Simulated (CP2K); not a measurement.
Consider beta-propiolactone at its PBE geometry (Å).

```xyz
9

O     2.3390    0.1002    0.4114
C     1.1583   -0.0611    0.2524
C    -0.0365    0.7084   -0.3100
C    -0.8323   -0.5464    0.0695
O     0.4085   -1.1851    0.5939
H    -0.2730    1.6223    0.2460
H     0.0417    0.9362   -1.3784
H    -1.5674   -0.4373    0.8741
H    -1.2383   -1.1371   -0.7590
```

Method: CP2K XAS_TDP, all-electron GAPW, PBEh(45%), aug-cc-pVDZ, TDA, no relativity.

Where do the O K-edge lines lie, and how strong are they?

Leading lines: O1 527.66 eV and O5 530.59 eV. The leading line of an atom is its first one with 35 % of the strongest within 2.5 eV of its lowest line over the strength cut. 

The first six lines of each atom with a strength over 0.0015:

| atom | energy (eV) | states | strength, one atom |
| --- | --- | --- | --- |
| O1 (bonded to C) | 527.66 | 1 | 0.0400 |
|  | 532.13 | 1 | 0.0047 |
|  | 532.25 | 1 | 0.0030 |
|  | 533.38 | 1 | 0.0035 |
|  | 533.66 | 1 | 0.0020 |
|  | 534.20 | 1 | 0.0024 |
| O5 (bonded to 2 C) | 530.59 | 1 | 0.0192 |
|  | 531.20 | 1 | 0.0407 |
|  | 532.53 | 1 | 0.0017 |
|  | 533.89 | 1 | 0.0099 |
|  | 534.18 | 1 | 0.0133 |
|  | 535.08 | 2 | 0.0037 |

Lines are vertical, at one geometry, with no vibrational structure. Without a correction of the core level, line positions, and the gaps between valence and Rydberg lines, follow the share of exact exchange. At this level such K lines come out 3 to 6 eV under measured ones. These values hold no scalar relativity, about 0.4 eV for O 1s. Rydberg lines, and the discretised continuum above threshold, depend on the basis and the box.

Measured cost: 31 s on 4 threads of Arm Neoverse V1, shared host (CP2K, core-level spectrum, PBEh(45%), all-electron, C3H4O2, 9 atoms, basis aug-cc-pVDZ).

[Banner, clock and machine lines of the logs are left out without a mark of their own.]

[Logs are printed without paths, hosts, clocks, repeated set-up lines and the standing remarks that a program may print on its own settings, such as how far it seeks lower states.]

[Hosts, paths, dates, database ids (printed as entryN), source tags and the programs' standing remarks are cut or masked in the printed files.]
